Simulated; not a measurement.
# Stretching the linear Rh chain, part 3 of 3

Wanted: energy, moment and open channels of the linear Rh chain from 12 % compression to 30 % stretch.

DFT PBE, plane waves, PAW; relaxation of a chain's period (the session's first sound run).

So far, conductance of the lead as this run defines it (G₀): step 3 (the chain at a fixed length, period over the relaxed period …) 4.27; step 7 (period over the relaxed period 1.04, k-mesh 1×1×35) 4.74; step 8 (period over the relaxed period 1.08, k-mesh 1×1×34) 4.84; step 9 (period over the relaxed period 1.13, k-mesh 1×1×32) 4.93; step 10 (period over the relaxed period 1.2, k-mesh 1×1×30) 3.01.

## Step 11: The chain at a fixed length, period over the relaxed period 1.3, k-mesh 1×1×28

Level of this step: DFT PBE, plane waves, PAW; channels and complex bands of a perfect chain.

The period is set to 1.3 times the relaxed one: longer bonds narrow the bands.

The cell differs from the one that the last finished run ended in (c 2.693 → 2.917 Å).

input.yaml reads:

```yaml
crystal:
  lattice:
    - [7.5, 0.0, 0.0]
    - [0.0, 7.5, 0.0]
    - [0.0, 0.0, 2.9173616862]
  atoms:
    - { symbol: Rh, position: [0.5, 0.5, 0.0], spin: 0.27 }
magnetization:
  spin_polarized: true
kpoints:
  mp_grid: { grid: [1, 1, 28] }
scf:
  occupations: { method: fermi_dirac, width: 0.05 }
hamiltonian:
  xc: pbe
output:
  transmission:
    e_range: [-2, 2]
    de: 0.035
    kmesh: [1, 1]
    reduced_basis: true
    leads: [[0, 0]]
  stress: true
```

Run with:

```bash
$ dft run input.yaml --threads 4 --pin off --max-ram 8192MiB --backend cpu --events-out ev --progress --plain --runs-dir out
```

Numbers of over 12 decimals in the logs are rounded to 6 here.

The program printed:

```text
[...]
Crystal: 1 atoms, lattice volume = 164.102 Å³
Basis set: ecut = 420 eV, 3225 PW (Γ)
Bands: 13, of which v1, the nominal top of the filled ones, is band 9 counted from 1 (8 counted from 0)
Symmetry: 16 space group operations
[...]
k-points: 15 of 28
[...]
Starting moments: Σ|m| = 0.27 μB on 1 of 1 site
[...]
--- Transmission ---
  basis      : 497 plane waves across, 4 finite elements along
  points     : 1, standing for a mesh of 1 x 1
[...]
crystal 0  : Rh1, at the sites [0, 0], period 2.9174 Å: whole cells are its period
[...]
filled         : 0.7 meV over the level at which it is neutral
    channels       : 1.000000e0 up, 5.000000e0 down
[...]
[key lines of the parts left out:]
SCF converged after 13 iterations
Magnetization: 2.0679 μB (9.5340 up, 7.4660 down)
Free energy (F): -6398.682466 eV
Fermi energy:    -2.439190 eV
P = ⅓ Tr σ = -1.5793 GPa (-15.793 kbar)
```

Wall time 18 s (4 threads of Arm Neoverse V1, shared host); peak memory 0.45 GiB.

At the computed energy nearest the Fermi level there are 1 spin-up and 5 spin-down channels, and the thermal average gives 2.92 G₀. The change of length costs 1.001 eV a cell and leaves an absolute moment of 2.07 μB a cell.

Between step 3 and this run (period over the relaxed period 1.3 and k-mesh 1×1×28) the value for the conductance of the lead as this run defines it moves from 4.27 G₀ to 2.92 G₀ (-32 %).

## Step 12: Comparing the runs

Times are for 4 threads of Arm Neoverse V1, shared host. The runs compared:

```
no.  period over the relaxed period  conductance of the lead as this run defines it (G₀)  absolute moment (μB)  energy at zero smearing less the lowest (eV)  time  memory (GiB)
  1                            0.88                                                4.272                     0                                        0.9169  24 s          0.45
  2                            0.92                                                4.781                0.1990                                        0.3471  21 s          0.45
  3                            0.96                                                4.847                0.2410                                       0.07403  19 s          0.44
  4                               1                                                4.736                0.1971                                             0  18 s          0.43
  5                            1.04                                                4.743                0.2465                                       0.05980  17 s          0.43
  6                            1.08                                                4.843                0.4342                                        0.1959  17 s          0.43
  7                            1.13                                                4.926                0.7858                                        0.4229  26 s           0.5
  8                             1.2                                                3.006                 2.000                                        0.6465  26 s          0.49
  9                             1.3                                                2.920                 2.071                                         1.001  18 s          0.45
```

## Step 13: A varied input: scf.initial_density.chi_scale = 0.3

This step: DFT PBE, plane waves, PAW; channels and complex bands of a perfect chain; changed: scf.initial_density.chi_scale = 0.3.

The atoms of the run at the relaxed period are kept and the input is varied, to see whether the result depends on it.

input.yaml, the sections that differ from step 11:

```yaml
crystal:
  lattice:
    - [7.5, 0.0, 0.0]
    - [0.0, 7.5, 0.0]
    - [0.0, 0.0, 2.244124374]
  atoms:
    - { symbol: Rh, position: [0.5, 0.5, 0.0], spin: 0.27 }
kpoints:
  mp_grid: { grid: [1, 1, 36] }
scf:
  occupations: { method: fermi_dirac, width: 0.05 }
  initial_density: { chi_scale: 0.3 }
# magnetization, hamiltonian, output: as in step 11
```

The program printed:

```text
[...]
Crystal: 1 atoms, lattice volume = 126.232 Å³
Basis set: ecut = 420 eV, 2463 PW (Γ)
Bands: 13, of which v1, the nominal top of the filled ones, is band 9 counted from 1 (8 counted from 0)
Symmetry: 16 space group operations
[...]
k-points: 19 of 36
[...]
Starting moments: Σ|m| = 0.27 μB on 1 of 1 site
[...]
SCF iter  11: F=-6399.676468 eV  HF=-6399.676468 eV  |F-HF|=1.09e-11  |Δ(HF+E_count)|=  6.73e-11  Δρ=6.42e-8 (↑3.85e-8 ↓6.42e-8)  dr2=1.14e-11  dr2_m=1.19e-12  M=0.196 μB ∫|m|=0.201 μB  ethr=1.00e-12  ⟨swp⟩=1.1  Hψ=1495  notcnv=0
SCF 1 converged in 11 iterations: F = -6399.676468 eV  dr2 = 1.14e-11
[...]
transmission: 6 of 36 steps passed
transmission: 9 of 36 steps passed
[...]
transmission: 36 of 36 steps passed
SCF converged after 11 iterations
Magnetization: 0.1961 μB (8.5981 up, 8.4019 down)
Absolute magnetization: 0.1971 μB (∫|ρ↑−ρ↓|, with the PAW one-centre terms)
[...]
Per-site moments (μB) at R_I (Å): [(0.148513, 0.925701)]
Free energy (F): -6399.676468 eV
[...]
Internal energy: -6399.653705 eV  (E = F + TS)
E sigma→0 (E₀):  -6399.665087 eV
Entropy (-TS):   -0.022763 eV (-22.763 meV/atom)
Fermi energy:    -2.327517 eV
[...]
--- Stress (GPa, compression-positive) ---
       -0.154306       0.000000       0.000000
        0.000000      -0.154306       0.000000
        0.000000       0.000000      -0.142229
  P = ⅓ Tr σ = -0.1503 GPa (-1.503 kbar)
--- Band table (eV; the first three rows and the last of 38) ---
  k-point 0 ↑: bands = [... 5 lower, -3.7906, -3.7859, -3.3673, -1.0080, -1.0080, 0.8611, 0.8611, 2.6590]
  k-point 1 ↑: bands = [... 5 lower, -3.7817, -3.7771, -3.3475, -1.1098, -1.1098, 0.9420, 0.9420, 2.6814]
  k-point 2 ↑: bands = [... 5 lower, -3.7552, -3.7507, -3.2881, -1.3753, -1.3753, 1.1478, 1.1478, 2.7484]
  k-point 18 ↓: bands = [... 5 lower, -6.2967, -2.3022, -2.3000, -1.1278, 3.7713, 7.8485, 8.4529, 8.4529]
--- Transmission ---
  basis      : 497 plane waves across, 3 finite elements along
  points     : 1, standing for a mesh of 1 x 1
[...]
crystal 0  : Rh1, at the sites [0, 0], period 2.2441 Å: whole cells are its period
[...]
filled         : 9.6 meV over the level at which it is neutral
    channels       : 4.000000e0 up, 6.000000e0 down
[...]
```

Elapsed: 17 s, on 4 threads; peak memory 0.43 GiB.

Numbers from this step:

* energy at zero smearing: -6399.6651 eV
* total moment: 0.1961 μB
* absolute moment: 0.1971 μB
* channels at the energy nearest the Fermi level, spin up: 4
* channels at the energy nearest the Fermi level, spin down: 6
* conductance of the lead as this run defines it: 4.736 G₀

Open channels of the lead against energy, zero at the Fermi level:

```csv
energy (eV),spin up,spin down
-2.000,3,3
-1.790,3,3
-1.615,3,3
-1.405,5,3
-1.195,5,5
-0.985,6,5
-0.810,6,6
-0.600,6,6
-0.390,6,6
-0.215,6,6
-0.005,4,6
0.205,4,4
0.415,4,4
0.590,4,4
0.800,4,4
1.010,4,4
1.185,3,4
1.395,1,3
1.605,1,1
1.815,1,1
```

Site moment by atom:

```csv
atom,site moment (μB)
Rh1,0.149
```

It took 17 s against 18 s for the run it varies, and the conductance is 4.74 G₀ against 4.74 G₀.

The total moment, absolute moment, channels at the energy nearest the Fermi level, spin up and channels at the energy nearest the Fermi level, spin down stay within 0.2 % plus 0.001 of the run it varies.

## Step 14: Results

| Property | Result |
| --- | --- |
| relaxed cell length | 2.244 Å |
| conductance at period × 0.88 | 4.27 G₀ |
| conductance at period × 1.0 | 4.74 G₀ |
| conductance at period × 1.13 | 4.93 G₀ |
| conductance at period × 1.3 | 2.92 G₀ |
| absolute moment at period × 0.88 | 0 μB |
| absolute moment at period × 1.0 | 0.197 μB |
| absolute moment at period × 1.3 | 2.07 μB |

What this shows: In these runs no moment survives at the shortest period, and one is present from a factor of 0.92 on: longer bonds narrow the bands, which favours exchange splitting. The conductance goes from 4.27 G₀ at the shortest period to 2.92 G₀ at the longest, while the magnetic state changes too. The relaxation ended on 0.36 μB and the later run at its final period on 0.20 μB; the two differ in mesh and start, so the moment is sensitive to these here. Transport is coherent and elastic here: the atoms are frozen, so scattering by vibrations plays no part. No search over magnetic orders was made; another may lie lower. One term of the program's error estimate for a conductance, of a junction or of the perfect wire, reaches 14 % in this session. For the perfect chain only parallel moments were started; its antiparallel and spiral orders were not tested. Conductances of a perfect chain off the multiples of half a G0 come from band edges within the thermal window; the square box also splits pairs of bands that an isolated chain keeps degenerate, which moves such edges. The lead's cell of one atom keeps the chain straight and evenly spaced; a zigzag or dimerised form may lie lower.

[Logs are printed without paths, hosts, clocks, repeated set-up lines and the standing remarks that a program may print on its own settings, such as how far it seeks lower states.]

[Hosts, paths, dates, database ids (printed as entryN), source tags and the programs' standing remarks are cut or masked in the printed files.]
